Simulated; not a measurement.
# Simulated STM of V(100)-(3x1)-Br, top site, part 2 of 2

Aim: Tersoff-Hamann images and vacuum spectra of V(100)-(3x1)-Br, top site.

Plane-wave DFT, PBE, built-in PAW (the session's first sound run).

So far, work function, upper face (eV): step 2 (relaxing the slab) 4.56.

## (3) Band densities for the images (continued)

Band density in the ca plane at fractional y = 0.000, with atoms of V and Br within 0.2 Å of it.

Values in Å⁻³, 13 rows by 16 columns, each cell a mean:
```
0.5 0.6 0.1 0.5 0.5 0.1 0.4 0.4 0.0 0.0 0.0 0.0 0.0 0.0 0.0 0.0
0.1 0.1 0.1 0.1 0.1 0.1 0.1 0.1 0.0 0.0 0.0 0.0 0.0 0.0 0.0 0.0
0.1 0.1 0.1 0.1 0.1 0.1 0.1 0.1 0.0 0.0 0.0 0.0 0.0 0.0 0.0 0.0
0.5 0.5 0.1 0.4 0.4 0.1 0.8 0.3 0.0 0.0 0.0 0.0 0.0 0.0 0.0 0.0
0.8 0.9 0.1 0.6 0.6 0.1 1.0 0.4 0.0 0.0 0.0 0.0 0.0 0.0 0.0 0.0
0.1 0.2 0.1 0.1 0.1 0.1 0.1 0.1 0.0 0.0 0.0 0.0 0.0 0.0 0.0 0.0
0.1 0.1 0.1 0.1 0.1 0.1 0.1 0.0 0.0 0.0 0.0 0.0 0.0 0.0 0.0 0.0
0.2 0.3 0.1 0.2 0.2 0.1 0.2 0.1 0.0 0.0 0.0 0.0 0.0 0.0 0.0 0.0
0.9 1.0 0.1 0.7 0.7 0.1 1.2 0.5 0.0 0.0 0.0 0.0 0.0 0.0 0.0 0.0
0.3 0.3 0.1 0.2 0.2 0.1 0.5 0.2 0.0 0.0 0.0 0.0 0.0 0.0 0.0 0.0
0.1 0.1 0.1 0.1 0.1 0.1 0.1 0.0 0.0 0.0 0.0 0.0 0.0 0.0 0.0 0.0
0.1 0.2 0.1 0.1 0.1 0.1 0.1 0.1 0.0 0.0 0.0 0.0 0.0 0.0 0.0 0.0
0.7 0.9 0.1 0.6 0.7 0.1 0.5 0.6 0.0 0.0 0.0 0.0 0.0 0.0 0.0 0.0
```
Columns run along c (16.0 Å, from fractional 0.30 to 0.92 of the cell), rows up along a (9.1 Å). Atoms in or near the plane, at fractional coordinates: V at (0.33, 0.00), V at (0.33, 0.33), V at (0.33, 0.67), V at (0.44, 0.00), V at (0.44, 0.33), V at (0.44, 0.67), V at (0.56, 0.00), V at (0.55, 0.32), V at (0.55, 0.68), Br at (0.65, 0.00).

By hand: a state at energy E under a flat barrier decays with κ = 0.512 √(barrier in eV) Å⁻¹. For the window at +0.2 V the mean barrier is 4.58 − (+0.10) = 4.48 eV, so κ = 1.08 Å⁻¹ for states at the zone centre; the fit gives 1.20 Å⁻¹. It is larger, as for states with momentum along the surface, which decay faster.

Over the biases and setpoints the corrugation runs from 0.51 to 1.1 Å.

## (4) Varying the input

A run with a changed input: it repeats the earlier run that gave the images with kpoints.mp_grid.grid from [8, 20, 1] to [2, 5, 1]; its output block differs too.

File input.yaml:

```yaml
crystal:
  lattice:
    - [9.06, 0.0, 0.0]
    - [0.0, 3.02, 0.0]
    - [0.0, 0.0, 25.8240646544]
  atoms:
    - { symbol: V, position: [0.0, 0.0, 0.3291503531] }
    - { symbol: V, position: [0.33333333, 0.0, 0.3291503531] }
    - { symbol: V, position: [0.66666667, 0.0, 0.3291503531] }
    - { symbol: V, position: [0.16666667, 0.5, 0.3876229453] }
    - { symbol: V, position: [0.5, 0.5, 0.3876229453] }
    - { symbol: V, position: [0.83333333, 0.5, 0.3876229453] }
    - { symbol: V, position: [0.0, 0.0, 0.4445098398] }
    - { symbol: V, position: [0.3339083556, 0.0, 0.4442310936] }
    - { symbol: V, position: [0.6660916444, 0.0, 0.4442310936] }
    - { symbol: V, position: [0.165147893, 0.5, 0.5033233167] }
    - { symbol: V, position: [0.5, 0.5, 0.5039565845] }
    - { symbol: V, position: [0.834852107, 0.5, 0.5033233167] }
    - { symbol: V, position: [0.0, 0.0, 0.5615645206] }
    - { symbol: V, position: [0.323035033, 0.0, 0.5517583012] }
    - { symbol: V, position: [0.676964967, 0.0, 0.5517583012] }
    - { symbol: Br, position: [0.0, 0.0, 0.6522925977] }
kpoints:
  mp_grid: { grid: [2, 5, 1] }
hamiltonian:
  xc: pbe
scf:
  occupations: { method: fermi_dirac, width: 0.05 }
  convergence: { dr2_threshold: 1.0e-09 }
  n_extra_bands: 31
efield:
  axis: 3
  dipole_correction: true
  ramp_position: 0.97
  ramp_width: 0.06
output:
  band_densities: [{ e_range: [-0.7, 0] }, { e_range: [0, 0.7] }]
  write_potential: true
  write_density: true
  volumetric_format: npy
```

The run is started by

```
$ dft run input.yaml --threads 4 --pin off --max-ram 6144MiB --backend cpu --events-out ev --progress --plain --runs-dir out
```

Elapsed: 12 s, on 4 threads of Intel Xeon 6975P-C (Granite Rapids), shared host; peak memory 2.2 GiB; 47 s of CPU time.

```csv
quantity,this run,earlier run,difference
"work function, upper face (eV)",4.536,4.584,-0.049
"work function, lower face (eV)",3.850,3.871,-0.021
dipole along the normal (e·Å),-0.1038,-0.1079,0.0041
decay constant at -0.7 V (Å⁻¹),1.334,1.309,0.024
"corrugation at -0.7 V, setpoint from 3.5 Å (Å)",1.070,1.112,-0.042
decay constant at +0.7 V (Å⁻¹),1.180,1.157,0.023
"corrugation at +0.7 V, setpoint from 3.5 Å (Å)",0.9377,0.9344,0.0032
```

What moves beyond 0.01 in its unit (for the dipole 0.5 % and 5e-5 e·Å, for corrugations under 0.1 Å a tenth of their size): dipole along the normal (+0.00414 e·Å), work function, upper face (-0.0485 eV), corrugation at -0.7 V, setpoint from 3.5 Å (-0.0419 Å), decay constant at -0.7 V (+0.0242 Å⁻¹) and decay constant at +0.7 V (+0.023 Å⁻¹), among others.

The change shows in the results, which are not taken further.

## (5) Varying the input

Another changed input: it repeats the earlier run that gave the images with scf.lower_state_search to off, basis.ecutwfc to 36.7 Ry and kpoints.mp_grid.grid from [8, 20, 1] to [5, 13, 1]; its output block differs too.

Edit input.yaml of step 4 so:

```diff
@@ -23,3 +23,3 @@
 kpoints:
-  mp_grid: { grid: [2, 5, 1] }
+  mp_grid: { grid: [5, 13, 1] }
 hamiltonian:
@@ -30,2 +30,3 @@
   n_extra_bands: 31
+  lower_state_search: "off"
 efield:
@@ -40 +41,3 @@
   volumetric_format: npy
+basis:
+  ecutwfc: "36.7 Ry"
```

Wall time 55 s (4 threads); peak memory 4.2 GiB.

```csv
quantity,this run,earlier run,difference
"work function, upper face (eV)",4.587,4.584,0.0027
"work function, lower face (eV)",3.871,3.871,5.8e-4
dipole along the normal (e·Å),-0.1082,-0.1079,-3.2e-4
decay constant at -0.7 V (Å⁻¹),1.314,1.309,0.0048
"corrugation at -0.7 V, setpoint from 3.5 Å (Å)",1.107,1.112,-0.0041
decay constant at +0.7 V (Å⁻¹),1.153,1.157,-0.0035
"corrugation at +0.7 V, setpoint from 3.5 Å (Å)",0.9074,0.9344,-0.027
```

What moves beyond 0.01 in its unit (for the dipole 0.5 % and 5e-5 e·Å, for corrugations under 0.1 Å a tenth of their size): corrugation at +0.7 V, setpoint from 3.5 Å (-0.027 Å).

The change shows in the results, which are not taken further.

## (6) Summary of results

```
work function                                                         : 4.58 eV
filled states, sample bias -0.2 V, setpoint the mean density at 3.5 Å : corrugation 1.0 Å, highest over Br
filled states, sample bias -0.7 V, setpoint the mean density at 3.5 Å : corrugation 1.1 Å, highest over Br
filled states, sample bias -1.5 V, setpoint the mean density at 3.5 Å : corrugation 1.1 Å, highest over Br
empty states, sample bias +0.2 V, setpoint the mean density at 3.5 Å  : corrugation 0.98 Å, highest over Br
empty states, sample bias +0.7 V, setpoint the mean density at 3.5 Å  : corrugation 0.93 Å, highest 1.5 Å off the nearest upper atom (Br)
empty states, sample bias +1.5 V, setpoint the mean density at 3.5 Å  : corrugation 0.51 Å, highest 1.6 Å off the nearest upper atom (Br)
```

What this shows: The bright spots lie over Br in the filled states and over Br or, by bias and height, over a site between the upper atoms in the empty states, with corrugations from 0.51 to 1.1 Å. Between 3 and 5 Å the density falls as exp(−2κz) with κ from 1.06 to 1.34 Å⁻¹, so the current drops by a factor of 8.4 to 15 per ångström. The Tersoff-Hamann model takes an s-wave tip and leaves out forces between tip and sample. The in-plane cell was held at the value typed in, not relaxed. The main runs have no spin polarisation; a magnetic state could lie lower and would change these results. Spin-orbit coupling is left out.

[Logs are printed without paths, hosts, clocks, repeated set-up lines and the standing remarks that a program may print on its own settings, such as how far it seeks lower states.]

[Hosts, paths, dates, database ids (printed as entryN), source tags and the programs' standing remarks are cut or masked in the printed files.]
